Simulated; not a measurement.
# 1T-SiTe2 monolayer in a perpendicular field

Aim: how the 1T-SiTe2 monolayer screens a field along its normal, and what the field does to its bands. A positive field points along +c.

Program: an electronic-structure code. Level of theory: plane-wave DFT, PBE-D3(BJ), built-in PAW. Results are calculated unless marked as measured.

### 1. Starting point

The cell holds 3 atoms: 2 Te and 1 Si. Its edges and angles: a = 3.423 Å, b = 3.423 Å, c = 36.421 Å, α = 90.0°, β = 90.0°, γ = 120.0°. Vacuum lies along c.

Structure file:

```cif
data_structure
_symmetry_space_group_name_H-M 'P 1'
_symmetry_Int_Tables_number 1
_cell_length_a 3.4226
_cell_length_b 3.4226
_cell_length_c 36.4206
_cell_angle_alpha 90.000
_cell_angle_beta 90.000
_cell_angle_gamma 120.000
_cell_volume 369.48
loop_
_atom_site_label
_atom_site_type_symbol
_atom_site_fract_x
_atom_site_fract_y
_atom_site_fract_z
_atom_site_occupancy
Te1 Te 0.66667 0.33333 0.46265 1
Si2 Si 0.00000 0.00000 0.50000 1
Te3 Te 0.33333 0.66667 0.53735 1
```

### 2. Relaxing the slab

The starting cell is a guess, so the in-plane lattice and the atoms are relaxed first, with the slab cut off from its images along the normal.

input.yaml

```yaml
crystal:
  lattice:
    - [3.422597, 0.0, 0.0]
    - [-1.7112985, 2.9640559489, 0.0]
    - [0.0, 0.0, 36.4206452122]
  atoms:
    - { symbol: Te, position: [0.6666666667, 0.3333333333, 0.462649684] }
    - { symbol: Si, position: [0.0, 0.0, 0.5] }
    - { symbol: Te, position: [0.3333333333, 0.6666666667, 0.537350316] }
  periodic: [true, true, false]
kpoints:
  mp_grid: { grid: [12, 12, 1] }
hamiltonian:
  xc: pbe
  dispersion: d3bj
scf:
  occupations: { method: fermi_dirac, width: 0.05 }
  convergence: { dr2_threshold: 1.0e-09 }
relax:
  f_tol: 0.004
  max_steps: 90
  cell: {}
output:
  write_potential: true
  write_density: true
  volumetric_format: npy
```

Command:

```console
$ dft run input.yaml --threads 2 --pin off --max-ram 3072MiB --backend cpu --events-out ev --progress --plain --runs-dir out
```

Numbers of over 12 decimals in the logs are rounded to 6 here.

The log of the run:

```text
Warning: relax.cell: scf.convergence.dr2_threshold = 1e-9 eV is looser than the 1.85397116186e-10 eV advised for a relaxation that steers and ends on the stress (1e-10 eV for each atom of the cell: 3, times the square of relax.cell.stress_2d_tol = 0.05 N/m over 12.7 Å (the atoms' height at the walk's start and 5 Å past either face), 3.931e-2 GPa, over a crystal's default 0.05). What an SCF threshold leaves in a stress goes as its square root, and in the free energy as the threshold itself, and one threshold admits the most on a small cell: [figures from the program's tests cut] Set scf.convergence.dr2_threshold to 1.85397116186e-10 eV or tighter. [rest of the remark cut]
Engine: dft, x86_64-unknown-linux-gnu
Pseudopotentials: kind: paw
Pseudopotential: Te, paw, valence charge 16, recommended cutoff 420 eV (normal), Te.paw
Pseudopotential: Si, paw, valence charge 4, recommended cutoff 420 eV (normal), Si.paw
Functional definition: PBE
  parameter kappa = 0.804
  parameter beta = 0.066725
  exchange = pbe_x(kappa = kappa, mu = beta*pi^2/3)
  correlation = pbe_c(beta = beta)
Crystal: 3 atoms, lattice volume = 369.479 Å³
Basis set: ecut = 420 eV, 7201 PW (Γ), exchange–correlation on 48×48×500 points (8 copies of the dense FFT grid, shifted against one another)
Bands: 22, of which v1, the nominal top of the filled ones, is band 18 counted from 1 (17 counted from 0)
Symmetry: 12 space group operations
Space group: P-3m1 (ITA 164), of the structure as read, at distance tolerance 7.2e-5 Å
k-points: 19 of 144
Non-local potential: Te, projectors of the file, l = 0: 2, l = 1: 2, l = 2: 2, l = 3: 2
Non-local potential: Si, projectors of the file, l = 0: 2, l = 1: 2, l = 2: 2
PAW form: soft (Blöchl's): semilocal exchange-correlation on the pseudo side does not see the compensation charge
PAW one-centre angular grid: Te, 590 points (default); XC on 64 Gauss nodes
PAW one-centre angular grid: Si, 110 points (default); XC on 64 Gauss nodes
Initial density: superposition of atomic densities (neutral atoms: chi_scale 0, normalization atom), corrected by the library's trained network
Initial wavefunctions: pseudopotential atomic-orbital guess
Functional: x = pbe(κ = 0.804, μ = 0.219515), c = pbe(β = 0.066725)
SCF iter   1: F=—  HF=-14593.891609 eV  |F-HF|=—  |Δ(HF+E_count)|=         —  Δρ=1.45e-3  dr2=3.86e-2  ethr=1.77e-3  ⟨swp⟩=16.7  Hψ=3882  notcnv=0
preconditioner: auto → LDOS  [insulator: Δε(μ)=0.356 eV  Ē_g=9.993 eV  σ=0.050 eV  W_gap=0.56  n_scr=20 (ndim 8)  ℏωp=7.7 eV  f_vac=0.803  D(μ)=1.62/eV (n_scr^D=10)  ε∞_Penn≈1.6  β→1.0]
SCF iter   2: F=—  HF=-14593.889909 eV  |F-HF|=—  |Δ(HF+E_count)|=   1.70e-3  Δρ=1.43e-3  dr2=2.26e-2  ethr=1.07e-4  ⟨swp⟩=4.8  Hψ=1343  notcnv=0
SCF iter   3: F=—  HF=-14593.885654 eV  |F-HF|=—  |Δ(HF+E_count)|=   4.26e-3  Δρ=3.94e-4  dr2=8.58e-4  ethr=6.28e-5  ⟨swp⟩=3.7  Hψ=1089  notcnv=0
SCF iter   4: F=—  HF=-14593.885517 eV  |F-HF|=—  |Δ(HF+E_count)|=   1.36e-4  Δρ=8.21e-5  dr2=2.44e-5  ethr=2.38e-6  ⟨swp⟩=3.4  Hψ=969  notcnv=0
SCF iter   5: F=—  HF=-14593.885557 eV  |F-HF|=—  |Δ(HF+E_count)|=   3.96e-5  Δρ=2.47e-5  dr2=3.15e-6  ethr=6.77e-8  ⟨swp⟩=4.4  Hψ=1090  notcnv=0
SCF iter   6: F=—  HF=-14593.885509 eV  |F-HF|=—  |Δ(HF+E_count)|=   4.78e-5  Δρ=6.02e-6  dr2=1.27e-7  ethr=8.76e-9  ⟨swp⟩=3.7  Hψ=1017  notcnv=0
SCF iter   7: F=—  HF=-14593.885509 eV  |F-HF|=—  |Δ(HF+E_count)|=   2.22e-7  Δρ=1.26e-6  dr2=9.37e-9  ethr=3.53e-10  ⟨swp⟩=3.3  Hψ=989  notcnv=0
SCF iter   8: F=-14593.885509 eV  HF=-14593.885509 eV  |F-HF|=2.35e-9  |Δ(HF+E_count)|=   1.45e-8  Δρ=1.89e-7  dr2=1.29e-10  ethr=2.78e-12  ⟨swp⟩=14.6  Hψ=3743  notcnv=0
SCF 1 converged in 8 iterations: F = -14593.885509 eV  dr2 = 1.29e-10
  greatest PAW one-centre occupation: 0.998 electrons in one spin orbital (limit 2), on the Te atom at site 2 (counted from 0), in its partial waves of l = 2
relax step   1: F+E_penalty+E_count = -14593.88550925 eV  Δ(F+E_penalty+E_count) = +0.000e0 eV  max|allowed force component| = 6.160e0 eV/Å  Δτ_max = 0.0000 Å  P = +25.406 N/m  Ω = 369.479 Å³  fix = [c, alpha, beta]  reactions: c +0.000 N/m  (8 SCF iters, accepted)
Crystal: 3 atoms, lattice volume = 377.050 Å³
Basis set: ecut = 420 eV, 7315 PW (Γ), exchange–correlation on 48×48×500 points (8 copies of the dense FFT grid, shifted against one another)
Initial density: handed on by an earlier stage of this run
Initial wavefunctions: those handed on with the density
iter 1 solved again at ethr=2.61e-4 eV; its pass at ethr=3.10e-3 eV (dr2=9.41e-2 eV) is discarded
SCF iter   1: F=—  HF=-14595.699979 eV  |F-HF|=—  |Δ(HF+E_count)|=         —  Δρ=4.90e-3  dr2=9.63e-2  ethr=2.61e-4  ⟨swp⟩=2.7  Hψ=3925  notcnv=0
preconditioner: auto → LDOS  [metal: Δε(μ)=0.070 eV  Ē_g=9.366 eV  σ=0.050 eV  W_gap=0.33  n_scr=20 (ndim 8)  ℏωp=7.6 eV  f_vac=0.789  D(μ)=1.58/eV (n_scr^D=10)  β→1.0]
SCF iter   2: F=—  HF=-14595.676897 eV  |F-HF|=—  |Δ(HF+E_count)|=   2.31e-2  Δρ=1.49e-3  dr2=1.13e-2  ethr=2.61e-4  ⟨swp⟩=4.6  Hψ=1066  notcnv=0
SCF iter   3: F=—  HF=-14595.676426 eV  |F-HF|=—  |Δ(HF+E_count)|=   4.71e-4  Δρ=9.08e-4  dr2=3.86e-3  ethr=3.13e-5  ⟨swp⟩=3.2  Hψ=1031  notcnv=0
SCF iter   4: F=—  HF=-14595.675223 eV  |F-HF|=—  |Δ(HF+E_count)|=   1.20e-3  Δρ=2.28e-4  dr2=3.60e-4  ethr=1.07e-5  ⟨swp⟩=3.0  Hψ=980  notcnv=0
SCF iter   5: F=—  HF=-14595.675181 eV  |F-HF|=—  |Δ(HF+E_count)|=   4.23e-5  Δρ=4.72e-5  dr2=7.44e-6  ethr=9.99e-7  ⟨swp⟩=3.5  Hψ=986  notcnv=0
SCF iter   6: F=—  HF=-14595.675195 eV  |F-HF|=—  |Δ(HF+E_count)|=   1.37e-5  Δρ=1.31e-5  dr2=7.58e-7  ethr=2.07e-8  ⟨swp⟩=4.0  Hψ=990  notcnv=0
SCF iter   7: F=—  HF=-14595.675152 eV  |F-HF|=—  |Δ(HF+E_count)|=   4.25e-5  Δρ=3.01e-6  dr2=3.52e-8  ethr=2.11e-9  ⟨swp⟩=3.6  Hψ=1019  notcnv=0
SCF iter   8: F=—  HF=-14595.675152 eV  |F-HF|=—  |Δ(HF+E_count)|=   1.75e-7  Δρ=6.28e-7  dr2=1.56e-9  ethr=9.78e-11  ⟨swp⟩=3.4  Hψ=927  notcnv=0
SCF iter   9: F=-14595.675152 eV  HF=-14595.675152 eV  |F-HF|=1.78e-9  |Δ(HF+E_count)|=   1.00e-8  Δρ=1.33e-7  dr2=5.93e-11  ethr=2.78e-12  ⟨swp⟩=12.8  Hψ=3304  notcnv=0
SCF 2 converged in 9 iterations: F = -14595.675152 eV  dr2 = 5.93e-11
relax step   2: F+E_penalty+E_count = -14595.67515228 eV  Δ(F+E_penalty+E_count) = -1.790e0 eV  max|allowed force component| = 1.974e0 eV/Å  Δτ_max = 0.1950 Å  P = +14.605 N/m  Ω = 377.050 Å³  energy of the carried Pulay correction = -3.127e-4 eV  fix = [c, alpha, beta]  reactions: c +0.000 N/m  (9 SCF iters, accepted)
Crystal: 3 atoms, lattice volume = 414.395 Å³
[...]
SCF iter   2: F=—  HF=-14596.358036 eV  |F-HF|=—  |Δ(HF+E_count)|=   2.08e-2  Δρ=1.19e-3  dr2=1.46e-2  ethr=3.16e-4  ⟨swp⟩=5.2  Hψ=1005  notcnv=0
SCF iter   3: F=—  HF=-14596.356566 eV  |F-HF|=—  |Δ(HF+E_count)|=   1.47e-3  Δρ=6.34e-4  dr2=3.14e-3  ethr=4.05e-5  ⟨swp⟩=3.3  Hψ=991  notcnv=0
SCF iter   4: F=—  HF=-14596.355847 eV  |F-HF|=—  |Δ(HF+E_count)|=   7.19e-4  Δρ=1.12e-4  dr2=1.19e-4  ethr=8.72e-6  ⟨swp⟩=3.0  Hψ=873  notcnv=0
SCF iter   5: F=—  HF=-14596.355859 eV  |F-HF|=—  |Δ(HF+E_count)|=   1.18e-5  Δρ=2.96e-5  dr2=8.52e-6  ethr=3.30e-7  ⟨swp⟩=3.2  Hψ=861  notcnv=0
SCF iter   6: F=—  HF=-14596.355868 eV  |F-HF|=—  |Δ(HF+E_count)|=   9.29e-6  Δρ=4.73e-6  dr2=1.47e-7  ethr=2.37e-8  ⟨swp⟩=3.7  Hψ=956  notcnv=0
SCF iter   7: F=—  HF=-14596.355823 eV  |F-HF|=—  |Δ(HF+E_count)|=   4.49e-5  Δρ=1.21e-6  dr2=3.21e-9  ethr=4.08e-10  ⟨swp⟩=3.2  Hψ=952  notcnv=0
SCF iter   8: F=-14596.355823 eV  HF=-14596.355823 eV  |F-HF|=3.39e-9  |Δ(HF+E_count)|=   3.75e-8  Δρ=2.72e-7  dr2=5.39e-10  ethr=2.78e-12  ⟨swp⟩=13.0  Hψ=3416  notcnv=0
SCF 3 converged in 8 iterations: F = -14596.355823 eV  dr2 = 5.39e-10
relax step   3: F+E_penalty+E_count = -14596.35582305 eV  Δ(F+E_penalty+E_count) = -6.807e-1 eV  max|allowed force component| = 8.128e-1 eV/Å  Δτ_max = 0.0297 Å  P = +4.999 N/m  Ω = 414.395 Å³  energy of the carried Pulay correction = -1.767e-3 eV  fix = [c, alpha, beta]  reactions: c +0.000 N/m  (8 SCF iters, accepted)
[...]
relax step   4: F+E_penalty+E_count = -14596.49056950 eV  Δ(F+E_penalty+E_count) = -1.347e-1 eV  max|allowed force component| = 1.932e-1 eV/Å  Δτ_max = 0.0299 Å  P = +1.293 N/m  Ω = 434.645 Å³  energy of the carried Pulay correction = -2.500e-3 eV  fix = [c, alpha, beta]  reactions: c +0.000 N/m  (8 SCF iters, accepted)
[...]
relax step   5: F+E_penalty+E_count = -14596.50161062 eV  Δ(F+E_penalty+E_count) = -1.104e-2 eV  max|allowed force component| = 2.646e-2 eV/Å  Δτ_max = 0.0081 Å  P = +0.180 N/m  Ω = 442.306 Å³  energy of the carried Pulay correction = -2.767e-3 eV  fix = [c, alpha, beta]  reactions: c +0.000 N/m  (7 SCF iters, accepted)
[...]
relax step   6: F+E_penalty+E_count = -14596.50180445 eV  Δ(F+E_penalty+E_count) = -1.938e-4 eV  max|allowed force component| = 2.964e-3 eV/Å  Δτ_max = 0.0017 Å  P = +0.011 N/m  Ω = 443.495 Å³  energy of the carried Pulay correction = -2.809e-3 eV  fix = [c, alpha, beta]  reactions: c +0.000 N/m  (6 SCF iters, accepted)
[...]
relax step   7: F+E_penalty+E_count = -14596.50579452 eV  Δ(F+E_penalty+E_count) = -3.990e-3 eV  max|allowed force component| = 2.943e-3 eV/Å  Δτ_max = 0.0000 Å  P = +0.066 N/m  Ω = 443.495 Å³  fix = [c, alpha, beta]  reactions: c +0.000 N/m  stress off target by 6.59e-2 N/m on what of the cell is left free  SCF on the basis re-selected at this cell (its energy is not comparable with the rows above)  (5 SCF iters)
[...]
relax step   8: F+E_penalty+E_count = -14596.50581471 eV  Δ(F+E_penalty+E_count) = -2.019e-5 eV  max|allowed force component| = 1.855e-3 eV/Å  Δτ_max = 0.0007 Å  P = +0.006 N/m  Ω = 444.062 Å³  energy of the carried Pulay correction = -1.767e-5 eV  fix = [c, alpha, beta]  reactions: c +0.000 N/m  (5 SCF iters, accepted)
iter 1 solved again at ethr=1.32e-6 eV; its pass at ethr=3.10e-3 eV (dr2=4.75e-4 eV) is discarded
SCF iter   1: F=—  HF=-14596.505211 eV  |F-HF|=—  |Δ(HF+E_count)|=         —  Δρ=2.43e-5  dr2=5.74e-8  ethr=1.32e-6  ⟨swp⟩=5.1  Hψ=5002  notcnv=0
eigensolver tolerance schedule: the retry pair's looser diagonalisation over-reported the residual by 8269.00 of it (diagonalisation noise at an unbounded share of the residual, at the tolerance the schedule requests for it); recorded, not acted on — ethr = c·dr2/N_el stays at c = 1.0e-1
SCF iter   2: F=—  HF=-14596.505835 eV  |F-HF|=—  |Δ(HF+E_count)|=   6.24e-4  Δρ=7.52e-7  dr2=4.32e-9  ethr=1.60e-10  ⟨swp⟩=5.3  Hψ=1425  notcnv=0
SCF iter   3: F=-14596.505835 eV  HF=-14596.505835 eV  |F-HF|=5.26e-7  |Δ(HF+E_count)|=   5.22e-7  Δρ=3.34e-7  dr2=6.78e-10  ethr=2.78e-12  ⟨swp⟩=19.2  Hψ=3983  notcnv=0
SCF 9 converged in 3 iterations: F = -14596.505835 eV  dr2 = 6.78e-10
relax step   9: F+E_penalty+E_count = -14596.50583508 eV  Δ(F+E_penalty+E_count) = -2.037e-5 eV  max|allowed force component| = 1.856e-3 eV/Å  Δτ_max = 0.0000 Å  P = +0.005 N/m  Ω = 444.062 Å³  fix = [c, alpha, beta]  reactions: c +0.000 N/m  stress off target by 5.45e-3 N/m on what of the cell is left free  SCF on the basis re-selected at this cell (its energy is not comparable with the rows above)  (3 SCF iters)
basis re-selected at this cell: Δ(F+E_penalty+E_count) = -2.037e-5 eV, ΔP = -0.000 N/m vs the last step (what re-selecting the basis moved, of the pressure what is left beyond the Pulay correction that the steps carried, after the strain that the cell walked since its last selection, with what the two solves' SCF thresholds leave and, on support functions, any second-order correction that the steps lacked; it is no m [...]
WARN: The output density's exchange-correlation potential varies sharply where the density is thin. Do not read a vacuum level from v_tot or v_xc, or from such a field of the output density. On a cell that repeats whose density bears no net charge and no dipole along the vacuum's axis use v_es (v_loc + v_h of the components); under efield.dipole_correction with no amplitude use v_es + v_field, which holds any externa [...]
SCF converged after 3 iterations
Free energy (F): -14596.505835 eV
Harris-Foulkes:  -14596.505835 eV  (|F-HF|=5.26e-7)
Internal energy: -14596.493173 eV  (E = F + TS)
E sigma→0 (E₀):  -14596.499504 eV
Entropy (-TS):   -0.012662 eV (-4.221 meV/atom)
Fermi energy:    -4.735696 eV
--- Per-component energies (eV) ---
  E_band       = -989.437875
  E_kinetic    = 402.454837
  E_local      = -72217.880071  (includes V_loc(G=0)·N_el)
  E_nonlocal   = -595.778761
  E_hartree    = 36219.743846
  E_xc         = -303.969253
  E_vxc        = -255.317113  (∫ρ·V_xc dr)
  E_paw        = -9837.232424  (= ΣΔE_a)
  E_vpaw       = -762.405573  (= ΣTr[D̂ρ^β])
  E_aug_tail   = -0.000368  (compensation charges beyond the density's cutoff)
  E_ewald      = 31737.112649
  E_disp       = -0.943627  (pairwise vdW)
  E_smearing   = -0.012662  (= −TS)
  E_closure    = -0.000000  (closes the sum)
  Σ components = -14596.505835   (vs F -14596.505835, Δ=0.00e0)
--- Forces (eV/Å), atoms counted from 1 ---
  atom   1  Te     0.00000000     0.00000000     0.00185630
  atom   2  Si     0.00000000     0.00000000     0.00000000
  atom   3  Te    -0.00000000    -0.00000000    -0.00185630
  max |Σ_I F_I| component: 1.73e-18 eV/Å
--- 2D stress c σ (N/m, compression-positive) ---
        0.005451      -0.000000       0.000000
       -0.000000       0.005451      -0.000000
        0.000000      -0.000000       0.000000
  P = ½ c Tr σ = 0.0055 N/m
--- Band table (eV; the first three rows and the last of 19) ---
  k-point 0: bands = [... 14 lower, -5.2981, -5.2981, -4.7014, -4.7014, -3.3134, -1.5805, -1.4515, -1.4515]
  k-point 1: bands = [... 14 lower, -6.2496, -5.6768, -5.1851, -4.5350, -2.7790, -1.7497, -1.3384, -0.9987]
  k-point 2: bands = [... 14 lower, -6.6709, -6.2629, -6.1718, -4.5411, -3.0439, -1.5389, -0.9863, -0.4490]
  k-point 18: bands = [... 14 lower, -9.3329, -9.1840, -6.2603, -6.2603, -4.1821, -0.7508, -0.7508, -0.1982]
  the weakly bound empty levels are not read free of the cell's end (no_gap_told)
--- Relaxed structure (7 steps of the walk, 7 accepted, 2 SCFs on fresh bases) ---
  F+E_penalty+E_count = -14596.50583508 eV   max|allowed force component| = 1.856e-3 eV/Å   (the final SCF, on the basis selected at the relaxed cell)
  cell:  # Å, volume = 444.0617 Å³
    - [3.752170, 0.0, 0]
    - [-1.876085, 3.249474, 0]
    - [0, 0, 36.4206452122]
  atoms:
    - { symbol: Te, position: [0.666667, 0.333333, 0.455408] }
    - { symbol: Si, position: [0, 0, 0.5] }
    - { symbol: Te, position: [0.333333, 0.666667, 0.544592] }
```

Elapsed: 47 s, on 2 threads of Intel Xeon Platinum 8488C (Sapphire Rapids), shared host; peak memory 0.73 GiB; 90 s of CPU time.

The steps of the relaxation:

```csv
step,energy less that of the first step (eV),largest force component (eV/Å),volume (Å³)
1,0.0000,6.1598,369.48
2,-1.7896,1.9741,377.05
3,-2.4703,0.8128,414.39
4,-2.6051,0.1932,434.65
5,-2.6161,0.0265,442.31
6,-2.6163,0.0030,443.49
7*,-2.6203,0.0029,443.49
8,-2.6203,0.0019,444.06
9*,-2.6203,0.0019,444.06
```

Relaxation steps marked * repeat the geometry before them on a plane-wave basis chosen anew for their cell, so energy and pressure can jump there.

The run keeps the 12 symmetry operations that it works with, so distortions that break them were not tested.

```csv
cell as run,before,after,change
a (Å),3.423,3.752,+9.6 %
b (Å),3.423,3.752,+9.6 %
```

The atoms that moved most (Å, along periodic axes as changes of fractional coordinates times the final cell, across vacuum about the mean position):

```csv
atom,dx,dy,dz,length
Te1,0.000,0.000,-0.264,0.264
Te3,0.000,0.000,0.264,0.264
```

The relaxed structure:

```xyz
3
Lattice="3.7522 0.0000 0.0000 -1.8761 3.2495 0.0000 0.0000 0.0000 36.4206" Properties=species:S:1:pos:R:3
Te    1.8761    1.0832   16.5862
Si    0.0000    0.0000   18.2103
Te    0.0000    2.1663   19.8344
```

This step gave:

| Property | Result |
| --- | --- |
| energy at zero smearing | -14596.4995 eV |

The lattice constant a goes from 3.423 to 3.752 Å.

(Continued in part 2 of 2.)

[Logs are printed without paths, hosts, clocks, repeated set-up lines and the standing remarks that a program may print on its own settings, such as how far it seeks lower states.]

[Hosts, paths, dates, database ids (printed as entryN), source tags and the programs' standing remarks are cut or masked in the printed files.]

[Maps of the electrostatic potential energy from the program leave out the sawtooth potential of an applied field or a dipole correction, so their vacuum need not be flat; planar profiles and work functions include it.]
